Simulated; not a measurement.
# Quasiparticle gap of SnS2 (1T monolayer)

Aim: the quasiparticle gap of SnS2 (1T monolayer), starting from PBEsol.

Program: an electronic-structure code. Level of theory: PBEsol, then G0W0 on it, plane waves, PAW. Results are calculated unless marked as measured.

### Step 1. Set-up

The cell holds 3 atoms: 1 Sn and 2 S. Its edges and angles: a = 3.620 Å, b = 3.620 Å, c = 29.100 Å, α = 90.0°, β = 90.0°, γ = 120.0°. Vacuum lies along c.

The structure was relaxed with PBEsol-D3(BJ). The runs that relaxed it are not among those shown. The Coulomb interaction is cut off across the vacuum.

The logs state that the PAW files were generated under PBE.

### Step 2. The PBEsol band structure

Levels along a band path and on the mesh show where this functional puts the band edges.

This step: DFT, PBEsol, plane waves, PAW; PAW set soft_1.

The input, input.yaml:

```yaml
crystal:
  lattice:
    - [3.6201375168, 0.0, 0.0]
    - [-1.8100687584, 3.1351310548, 0.0]
    - [0.0, 0.0, 29.1]
  atoms:
    - { symbol: Sn, position: [0.0, 0.0, 0.5] }
    - { symbol: S, position: [0.3333333333, 0.6666666667, 0.5508457776] }
    - { symbol: S, position: [0.6666666667, 0.3333333333, 0.4491542224] }
  periodic: [true, true, false]
kpoints:
  mp_grid: { grid: [6, 6, 1] }
  band_path:
    path:
      - [0, 0, 0]
      - [0.5, 0, 0]
      - [0.3333333333333, 0.3333333333333, 0]
      - [0, 0, 0]
    npoints: 10
hamiltonian:
  xc: pbesol
  pseudopotentials: { kind: paw, paw: { folder: soft_1 }, xc_functional: pbe }
scf:
  occupations: { method: fermi_dirac, width: 0.02 }
  n_extra_bands: 5
output:
  eigenvalues: true
  write_density: true
  write_potential: true
  elf: true
  volumetric_format: npy
```

Command:

```bash
dft run input.yaml --threads 8 --pin off --max-ram 17510MiB --backend cpu --events-out ev --progress --plain --runs-dir out
```

Numbers of over 12 decimals in the logs are rounded to 6 here.

What it wrote:

```text
scf.n_extra_bands = 5 over 13 filled bands (N_el = 26.0): the run solves 18 bands
Engine: dft, x86_64-unknown-linux-gnu
Pseudopotentials: kind: paw
Pseudopotential: Sn, paw, valence charge 14, recommended cutoff 420 eV (normal), soft_1/Sn.paw
Pseudopotential: S, paw, valence charge 6, recommended cutoff 420 eV (normal), soft_1/S.paw
Functional definition: PBEsol
  exchange = pbesol_x
  correlation = pbesol_c
Crystal: 3 atoms, lattice volume = 330.274 Å³
Basis set: ecut = 420 eV, 6337 PW (Γ)
Bands: 18, of which v1, the nominal top of the filled ones, is band 13 counted from 1 (12 counted from 0)
Symmetry: 12 space group operations
Space group: P-3m1 (ITA 164), of the structure as read, at distance tolerance 6.9e-5 Å
k-points: 7 of 36
Non-local potential: Sn, projectors of the file, l = 0: 2, l = 1: 2, l = 2: 2, l = 3: 1
Non-local potential: S, projectors of the file, l = 0: 2, l = 1: 2, l = 2: 1
PAW form: soft (Blöchl's): semilocal exchange-correlation on the pseudo side does not see the compensation charge
PAW frozen core: Sn, regenerated for the run's functional, and the local potential with it (the file was generated under x = pbe(κ = 0.804, μ = 0.219515), c = pbe(β = 0.066725))
PAW frozen core: S, regenerated for the run's functional, and the local potential with it (the file was generated under x = pbe(κ = 0.804, μ = 0.219515), c = pbe(β = 0.066725))
PAW one-centre angular grid: Sn, 590 points (default); XC on 64 Gauss nodes
PAW one-centre angular grid: S, 110 points (default); XC on 64 Gauss nodes
Initial density: superposition of atomic densities (neutral atoms: chi_scale 0, normalization atom)
Initial wavefunctions: pseudopotential atomic-orbital guess
Functional: x = pbesol(κ = 0.804, μ = 0.123457), c = pbesol(β = 0.046)
SCF iter   1: F=—  HF=-7721.338473 eV  |F-HF|=—  |Δ(HF+E_count)|=         —  Δρ=1.76e-2  dr2=1.54e0  ethr=3.10e-3  ⟨swp⟩=17.9  Hψ=1382  notcnv=0
preconditioner: auto → none  [insulator: Δε(μ)=1.998 eV  Ē_g=16.061 eV  σ=0.020 eV  W_gap=1.00  n_scr=16 (ndim 8)  ℏωp=10.4 eV  f_vac=0.760  D(μ)=0.00/eV (n_scr^D=0)  ε∞_Penn≈1.4]
SCF iter   2: F=—  HF=-7720.943517 eV  |F-HF|=—  |Δ(HF+E_count)|=   3.95e-1  Δρ=8.18e-3  dr2=3.38e-1  ethr=3.10e-3  ⟨swp⟩=4.9  Hψ=404  notcnv=0  defer=7
SCF iter   3: F=—  HF=-7720.875679 eV  |F-HF|=—  |Δ(HF+E_count)|=   6.78e-2  Δρ=4.14e-3  dr2=6.45e-2  ethr=1.30e-3  ⟨swp⟩=4.4  Hψ=290  notcnv=0  defer=7
SCF iter   4: F=—  HF=-7720.865372 eV  |F-HF|=—  |Δ(HF+E_count)|=   1.03e-2  Δρ=1.81e-3  dr2=7.29e-3  ethr=2.48e-4  ⟨swp⟩=3.4  Hψ=259  notcnv=0  defer=7
SCF iter   5: F=—  HF=-7720.864519 eV  |F-HF|=—  |Δ(HF+E_count)|=   8.53e-4  Δρ=3.59e-4  dr2=3.13e-4  ethr=2.80e-5  ⟨swp⟩=3.4  Hψ=233  notcnv=0  defer=7
SCF iter   6: F=—  HF=-7720.864554 eV  |F-HF|=—  |Δ(HF+E_count)|=   3.47e-5  Δρ=5.01e-5  dr2=5.77e-6  ethr=1.20e-6  ⟨swp⟩=3.4  Hψ=273  notcnv=0  defer=7
SCF iter   7: F=—  HF=-7720.864537 eV  |F-HF|=—  |Δ(HF+E_count)|=   1.70e-5  Δρ=2.63e-5  dr2=2.97e-6  ethr=2.22e-8  ⟨swp⟩=3.1  Hψ=276  notcnv=0  defer=7
SCF iter   8: F=—  HF=-7720.864535 eV  |F-HF|=—  |Δ(HF+E_count)|=   1.32e-6  Δρ=9.06e-6  dr2=3.48e-7  ethr=1.14e-8  ⟨swp⟩=2.3  Hψ=207  notcnv=0  defer=7
SCF iter   9: F=-7720.864535 eV  HF=-7720.864535 eV  |F-HF|=1.63e-8  |Δ(HF+E_count)|=   1.79e-7  Δρ=1.92e-6  dr2=1.61e-8  ethr=3.85e-10  ⟨swp⟩=16.1  Hψ=646  notcnv=0
SCF 1 converged in 9 iterations: F = -7720.864535 eV  dr2 = 1.61e-8
  greatest PAW one-centre occupation: 0.994 electrons in one spin orbital (limit 2), on the Sn atom at site 0 (counted from 0), in its partial waves of l = 2
NSCF: frozen V_eff on 31 k-points
WARN: The output density's exchange-correlation potential varies sharply where the density is thin. Do not read a vacuum level from v_tot or v_xc, or from such a field of the output density. On a cell that repeats whose density bears no net charge and no dipole along the vacuum's axis use v_es (v_loc + v_h of the components); under efield.dipole_correction with no amplitude use v_es + v_field, which holds any externa [...]
SCF converged after 9 iterations
Free energy (F): -7720.864535 eV
Harris-Foulkes:  -7720.864535 eV  (|F-HF|=1.63e-8)
Internal energy: -7720.864535 eV  (E = F + TS)
E sigma→0 (E₀):  -7720.864535 eV
Fermi energy:    -5.936681 eV
--- Per-component energies (eV) ---
  E_band       = -458.901294
  E_kinetic    = 379.859030
  E_local      = -33468.710808  (includes V_loc(G=0)·N_el)
  E_nonlocal   = 216.845280
  E_hartree    = 16502.056762
  E_xc         = -299.795607
  E_vxc        = -244.504798  (∫ρ·V_xc dr)
  E_paw        = -5483.048911  (= ΣΔE_a)
  E_vpaw       = -346.513299  (= ΣTr[D̂ρ^β])
  E_aug_tail   = 0.000294  (compensation charges beyond the density's cutoff)
  E_ewald      = 14431.520687
  E_core_change = 0.408738  (= ΣΔE_core)
  E_smearing   = -0.000000  (= −TS)
  E_closure    = -0.000000  (closes the sum)
  Σ components = -7720.864535   (vs F -7720.864535, Δ=0.00e0)
--- Band table (eV; the first three rows and the last of 7) ---
  k-point 0: bands = [... 9 lower, -7.1864, -7.1864, -6.7829, -6.7829, -4.1605, -2.9112, -1.2524, -1.2524, ... 1 higher]
  k-point 1: bands = [... 9 lower, -7.8648, -7.8482, -7.5471, -6.7069, -3.6555, -2.0310, -1.0436 (-1.0436°), -0.6431, ... 1 higher]
  k-point 2: bands = [... 9 lower, -8.8804, -8.6910, -7.3170, -6.8840, -4.6395, -1.8211, -0.6283, -0.0755, ... 1 higher]
  k-point 6: bands = [... 9 lower, -10.4410, -10.0361, -7.4506, -7.4506, -4.0335, -0.6595, -0.6595, 0.9099, ... 1 higher]
  ° read free of the cell's end (the report's vacuum.weakly_bound_levels)
```

Run time: 1.2 s. Hardware: 8 threads of AMD EPYC 7B13 (Zen 3), shared host; peak memory 0.62 GiB; 7.2 s of CPU time.

Numbers from this step:

* filled bands: 13
* gap: 1.520 eV
* valence top at: k = (0.150, 0.000, 0.000)
* conduction bottom at: M
* least direct gap: 1.812 eV
* cell height: 29.10 Å
* thickness between outer atoms: 2.959 Å
* ionisation potential (top face): 6.700 eV
* electron affinity (top face): 5.180 eV

Over mesh and path the gap is 1.520 eV, from k = (0.150, 0.000, 0.000) to k = (0.500, 0.000, 0.000). The least direct gap found is 1.812 eV, at k = (0.500, 0.000, 0.000). On the 6×6×1 mesh alone the same run gives 1.526 eV, so that mesh misses an edge of PBEsol: 1.526 − 1.520 = +0.006 eV. The program's warnings for this run: xc potential rough in thin density.

The electronic bands at the labelled points (eV, zero at the top of the highest nominally filled band):

```tsv
point	band 10	band 11	band 12	band 13	band 14	band 15	band 16	band 17
Γ	-0.49	-0.49	-0.08	-0.08	2.54	3.79	5.45	5.45
halfway	-1.83	-1.62	-0.72	-0.08	2.62	4.91	6.14	6.45
M	-2.32	-2.18	-0.60	-0.29	1.52	4.67	6.11	6.23
halfway	-3.19	-2.47	-0.82	-0.56	2.33	5.73	6.12	6.60
K	-3.74	-3.34	-0.75	-0.75	2.67	6.04	6.04	7.61
halfway	-2.82	-1.37	-0.90	-0.41	2.97	5.57	5.93	6.32
Γ	-0.49	-0.49	-0.08	-0.08	2.54	3.79	5.45	5.45
```

Electrostatic potential energy in the ca plane at fractional y = 0.000, with atoms of Sn within 0.2 Å of it. With pseudopotentials it is smooth inside the atoms' cores, unlike the true potential.

Values in eV, 5 rows by 16 columns, each cell a mean:
```
  0   0   0   0   0   0  -1  -7 -20 -20  -4  -1   0   0   0   0
  0   0   0   0   0   0  -2  -5 -11 -10  -5  -1   0   0   0   0
  0   0   0   0   0   0  -2  -7  -5  -5  -7  -1   0   0   0   0
  0   0   0   0   0   0  -1  -5 -16 -14  -4  -1   0   0   0   0
  0   0   0   0   0   0  -1  -8 -17 -19  -5  -1   0   0   0   0
```
Columns run along c (16.0 Å, from fractional 0.20 to 0.75 of the cell; values clipped at the 3rd and 97th percentile), rows up along a (3.6 Å). Atoms in or near the plane, at fractional coordinates: Sn at (0.50, 0.00).

Valence density in the ca plane at fractional y = 0.000, with atoms of Sn within 0.2 Å of it. It is the smooth field of the valence electrons, not physical close to the nuclei.

Ten steps, logarithmic in the rise over the least value, from '0' (0 e/Å³) to '9' (11 e/Å³), each cell a mean:
```
00000000000000000000125898521000000000000000
00000000000000000001123565321100000000000000
00000000000000000012222232222210000000000000
00000000000000000112322212223211000000000000
00000000000000000122332111233221000000000000
00000000000000000012222222222210000000000000
00000000000000000011223444322110000000000000
00000000000000000001124787421100000000000000
00000000000000000000126999621000000000000000
```
Columns run along c (16.0 Å, from fractional 0.20 to 0.75 of the cell), rows up along a (3.6 Å). Atoms in or near the plane, at fractional coordinates: Sn at (0.50, 0.00).

### Step 3. G0W0 on the 6×6×1 mesh

G0W0 replaces the xc potential by a self-energy built once from the orbitals of the start. Levels are corrected in the window of bands that the input names, at points of the mesh.

This step: G0W0 on PBEsol, plane waves, PAW; PAW set soft_1.

input.yaml, the sections that differ from step 2:

```yaml
kpoints:
  mp_grid: { grid: [6, 6, 1] }
scf:
  occupations: { method: fixed }
  convergence: { dr2_threshold: 1.0e-10 }
gw:
  n_empty_bands: 487
  ecut_chi: 75.0
  qp_bands: [v2, c2]
  qp_kpoints: band_edges
  screening: { model: contour_deformation }
# crystal, hamiltonian: as in step 2
# output: removed
```

What it wrote:

```text
[...]
Crystal: 3 atoms, lattice volume = 330.274 Å³
Basis set: ecut = 420 eV, 6337 PW (Γ)
Bands: 17, of which v1, the nominal top of the filled ones, is band 13 counted from 1 (12 counted from 0)
Symmetry: 12 space group operations
[...]
k-points: 7 of 36
[...]
SCF iter   1: F=—  HF=-7721.341964 eV  |F-HF|=—  |Δ(HF+E_count)|=         —  Δρ=1.74e-2  dr2=1.49e0  ethr=3.10e-3  ⟨swp⟩=8.7  Hψ=795  notcnv=0  defer=12
[...]
SCF iter  11: F=-7720.864535 eV  HF=-7720.864535 eV  |F-HF|=1.09e-11  |Δ(HF+E_count)|=  1.64e-11  Δρ=3.84e-8  dr2=4.52e-12  ethr=1.00e-12  ⟨swp⟩=15.9  Hψ=839  notcnv=0
SCF 1 converged in 11 iterations: F = -7720.864535 eV  dr2 = 4.52e-12
[...]
NSCF: frozen V_eff on 7 k-points
G₀W₀ screening: q 1/7
[... further progress lines ...]
SCF converged after 11 iterations
Free energy (F): -7720.864535 eV
[...]
Internal energy: -7720.864535 eV  (E = F + TS)
E sigma→0 (E₀):  -7720.864535 eV
Fermi energy:    -6.706949 eV
[...]
--- Band table (eV; the first three rows and the last of 7) ---
  k-point 0: bands = [... 9 lower, -7.1865, -7.1865, -6.7830, -6.7830, -4.1606, -2.9112, -1.2525, -1.2525]
  k-point 1: bands = [... 9 lower, -7.8648, -7.8483, -7.5471, -6.7069, -3.6556, -2.0311, -1.0436, -0.6432]
  k-point 2: bands = [... 9 lower, -8.8805, -8.6911, -7.3170, -6.8840, -4.6396, -1.8212, -0.6284, -0.0756]
  k-point 6: bands = [... 9 lower, -10.4411, -10.0361, -7.4506, -7.4506, -4.0336, -0.6596, -0.6596, 0.9099]
--- G₀W₀: contour deformation, 6 samples at zero and on the imaginary axis and 2 off it, 36 q-points, 487 empty bands' worth ---
  eigenvalues of the whole cell's RPA ε∞ on this k-mesh (on a slab, of 1 + 4πα/V) = 1.1575, 2.5219, 2.5219; static W/v taken at q = 0 is 0.584767
  bands read: the sum over 500 bands ends inside a degenerate multiplet in 1 slot, whose members it reads at an even weight; the widest, k=0: bands 500 to 501 (counted from 1) at 1/2 each
  gw.qp_kpoints: band_edges: 7 of 7 stored k-points solved, in 1 pass; an edge of the gap read off the rows below is read off those points alone
    ik  band        ε_KS         Σx   Σc(E_QP)       V_xc       Z   E_QP_lin       E_QP  E_QP is
     0    12     -6.7830   -18.3609     1.7719   -16.0307  0.7339    -7.3488    -7.3413  root
     0    13     -6.7830   -18.3609     1.7719   -16.0307  0.7339    -7.3488    -7.3413  root
     0    14     -4.1606   -11.2309    -3.1606   -15.2106  0.7756    -3.3299    -3.3414  root
     0    15     -2.9112    -8.0494    -3.7794   -12.6284  0.7850    -2.0993    -2.1117  root
     1    12     -7.5471   -17.4327     2.3930   -14.3056  0.7210    -8.2992    -8.2812  root
     1    13     -6.7069   -18.2841     1.7812   -15.9355  0.7345    -7.2817    -7.2743  root
     1    14     -3.6556   -11.6334    -3.3862   -15.9118  0.7560    -2.7432    -2.7634  root
     1    15     -2.0311    -7.9494    -3.8364   -12.5725  0.7771    -1.2320    -1.2443  root
     2    12     -7.3170   -17.8367     2.2927   -14.8331  0.7239    -8.0434    -8.0278  root
     2    13     -6.8840   -18.2194     1.8625   -15.7665  0.7318    -7.4830    -7.4744  root
     2    14     -4.6396   -10.5731    -3.1613   -14.5654  0.7665    -3.7958    -3.8087  root
     2    15     -1.8212    -7.8241    -3.8813   -12.5003  0.7773    -1.0138    -1.0263  root
     3    12     -7.3005   -17.8844     2.2445   -14.9390  0.7238    -8.0166    -8.0013  root
     3    13     -6.9922   -18.2112     1.9097   -15.7011  0.7301    -7.6020    -7.5925  root
     3    14     -5.1805   -10.5197    -2.9718   -14.2846  0.7693    -4.3771    -4.3875  root
     3    15     -2.0286    -7.5883    -3.8552   -12.2283  0.7728    -1.2351    -1.2438  root
     4    12     -7.5962   -17.4279     2.0263   -14.7828  0.7219    -8.2290    -8.2149  root
     4    13     -7.1129   -17.8583     2.1445   -15.0325  0.7286    -7.8070    -7.7942  root
     4    14     -3.7353   -11.7044    -3.3786   -15.9862  0.7497    -2.8113    -2.8322  root
     4    15     -1.1337    -7.7067    -4.0719   -12.6199  0.7854    -0.2818    -0.2924  root
     5    12     -7.6541   -17.4895     2.1710   -14.6679  0.7183    -8.3209    -8.3046  root
     5    13     -7.1370   -17.9810     2.1607   -15.1418  0.7264    -7.8285    -7.8155  root
     5    14     -4.2532   -11.2306    -3.1759   -15.2655  0.7564    -3.3786    -3.3942  root
     5    15     -1.0288    -7.7327    -4.0036   -12.5660  0.7765    -0.1859    -0.1992  root
     6    12     -7.4506   -17.7430     2.2448   -14.8187  0.7206    -8.1455    -8.1301  root
     6    13     -7.4506   -17.7430     2.2448   -14.8187  0.7206    -8.1455    -8.1301  root
     6    14     -4.0336   -11.0392    -3.3071   -15.2264  0.7529    -3.1352    -3.1535  root
     6    15     -0.6596    -7.8214    -4.1077   -12.7814  0.7731     0.2182     0.1928  root
```

Elapsed: 62 s, on 8 threads; peak memory 4.6 GiB; 7.4 min of CPU time.

This step gave:

| Property | Result |
| --- | --- |
| bands summed | 500 |
| plane waves in the screening matrix | 515 |
| q-points in the mesh | 36 |
| G0W0 gap over the corrected points | 2.887 eV |
| k of the valence top | 0, 0.1667, 0 |
| k of the conduction bottom | 0, -0.5, 0 |
| starting gap on the mesh | 1.526 eV |
| Z at the valence top | 0.7345 |
| Z at the conduction bottom | 0.7693 |
| least direct G0W0 gap over the corrected points | 3.205 eV |

Over all 7 irreducible mesh points the G0W0 gap is 2.887 eV, from k = (0.000, 0.167, 0.000) to k = (0.000, -0.500, 0.000). The PBEsol gap of this run on the mesh is 1.526 eV. The two states that bound the G0W0 gap lie that far apart at the start, so the correction of the gap is 2.887 − 1.526 = +1.361 eV.

Labels follow the order of the start: v1 is the top filled band, c1 the lowest empty one; levels that stay degenerate share a row, the window can cut a multiplet, doubted levels are not marked in this list, bands outside the window were not corrected, and the list may be a part of the corrected levels. The levels before and after the correction (eV, zero at the valence-band top of each column):

```tsv
	conduction bottom	valence top
Kohn-Sham	1.53	0.00
G0W0	2.89	0.00
```

```tsv
	level	occupation	energy (eV)
Kohn-Sham	(0 0.167 0) v2	2	-0.840
Kohn-Sham	(0 0.167 0) v1	2	0.000
Kohn-Sham	(0 0.167 0) c1	0	3.051
Kohn-Sham	(0 0.167 0) c2	0	4.676
Kohn-Sham	(0 -0.5 0) v2	2	-0.594
Kohn-Sham	(0 -0.5 0) v1	2	-0.285
Kohn-Sham	(0 -0.5 0) c1	0	1.526
Kohn-Sham	(0 -0.5 0) c2	0	4.678
G0W0	(0 0.167 0) v2	2	-1.007
G0W0	(0 0.167 0) v1	2	0.000
G0W0	(0 0.167 0) c1	0	4.511
G0W0	(0 0.167 0) c2	0	6.030
G0W0	(0 -0.5 0) v2	2	-0.727
G0W0	(0 -0.5 0) v1	2	-0.318
G0W0	(0 -0.5 0) c1	0	2.887
G0W0	(0 -0.5 0) c2	0	6.030
```

The parts of the quasiparticle energy for the two states that bound the G0W0 gap, in eV on the run's own scale (QP = start + Σx + Σc − Vxc, with Σc at the quasiparticle energy):

```tsv
edge	k	band	start	Σx	Σc	Vxc	Z	QP
valence top	(0.000, 0.167, 0.000)	13	−6.707	−18.284	1.781	−15.935	0.735	−7.274
conduction bottom	(0.000, -0.500, 0.000)	14	−5.181	−10.520	−2.972	−14.285	0.769	−4.388
```

(Continued in part 2 of 2.)

[Paths, hosts, dates, memory and timing lines, banners, echoed tables and standing remarks are left out of the program output.]

[Logs are printed without paths, hosts, clocks, repeated set-up lines and the standing remarks that a program may print on its own settings, such as how far it seeks lower states.]

[Runs of the session that timed out or met a known fault of the program may be left out.]

[Cells called generated may have been cut or substituted from an entry of the Crystallography Open Database or the Materials Project.]

[Hosts, paths, dates, database ids (printed as entryN), source tags and the programs' standing remarks are cut or masked in the printed files.]
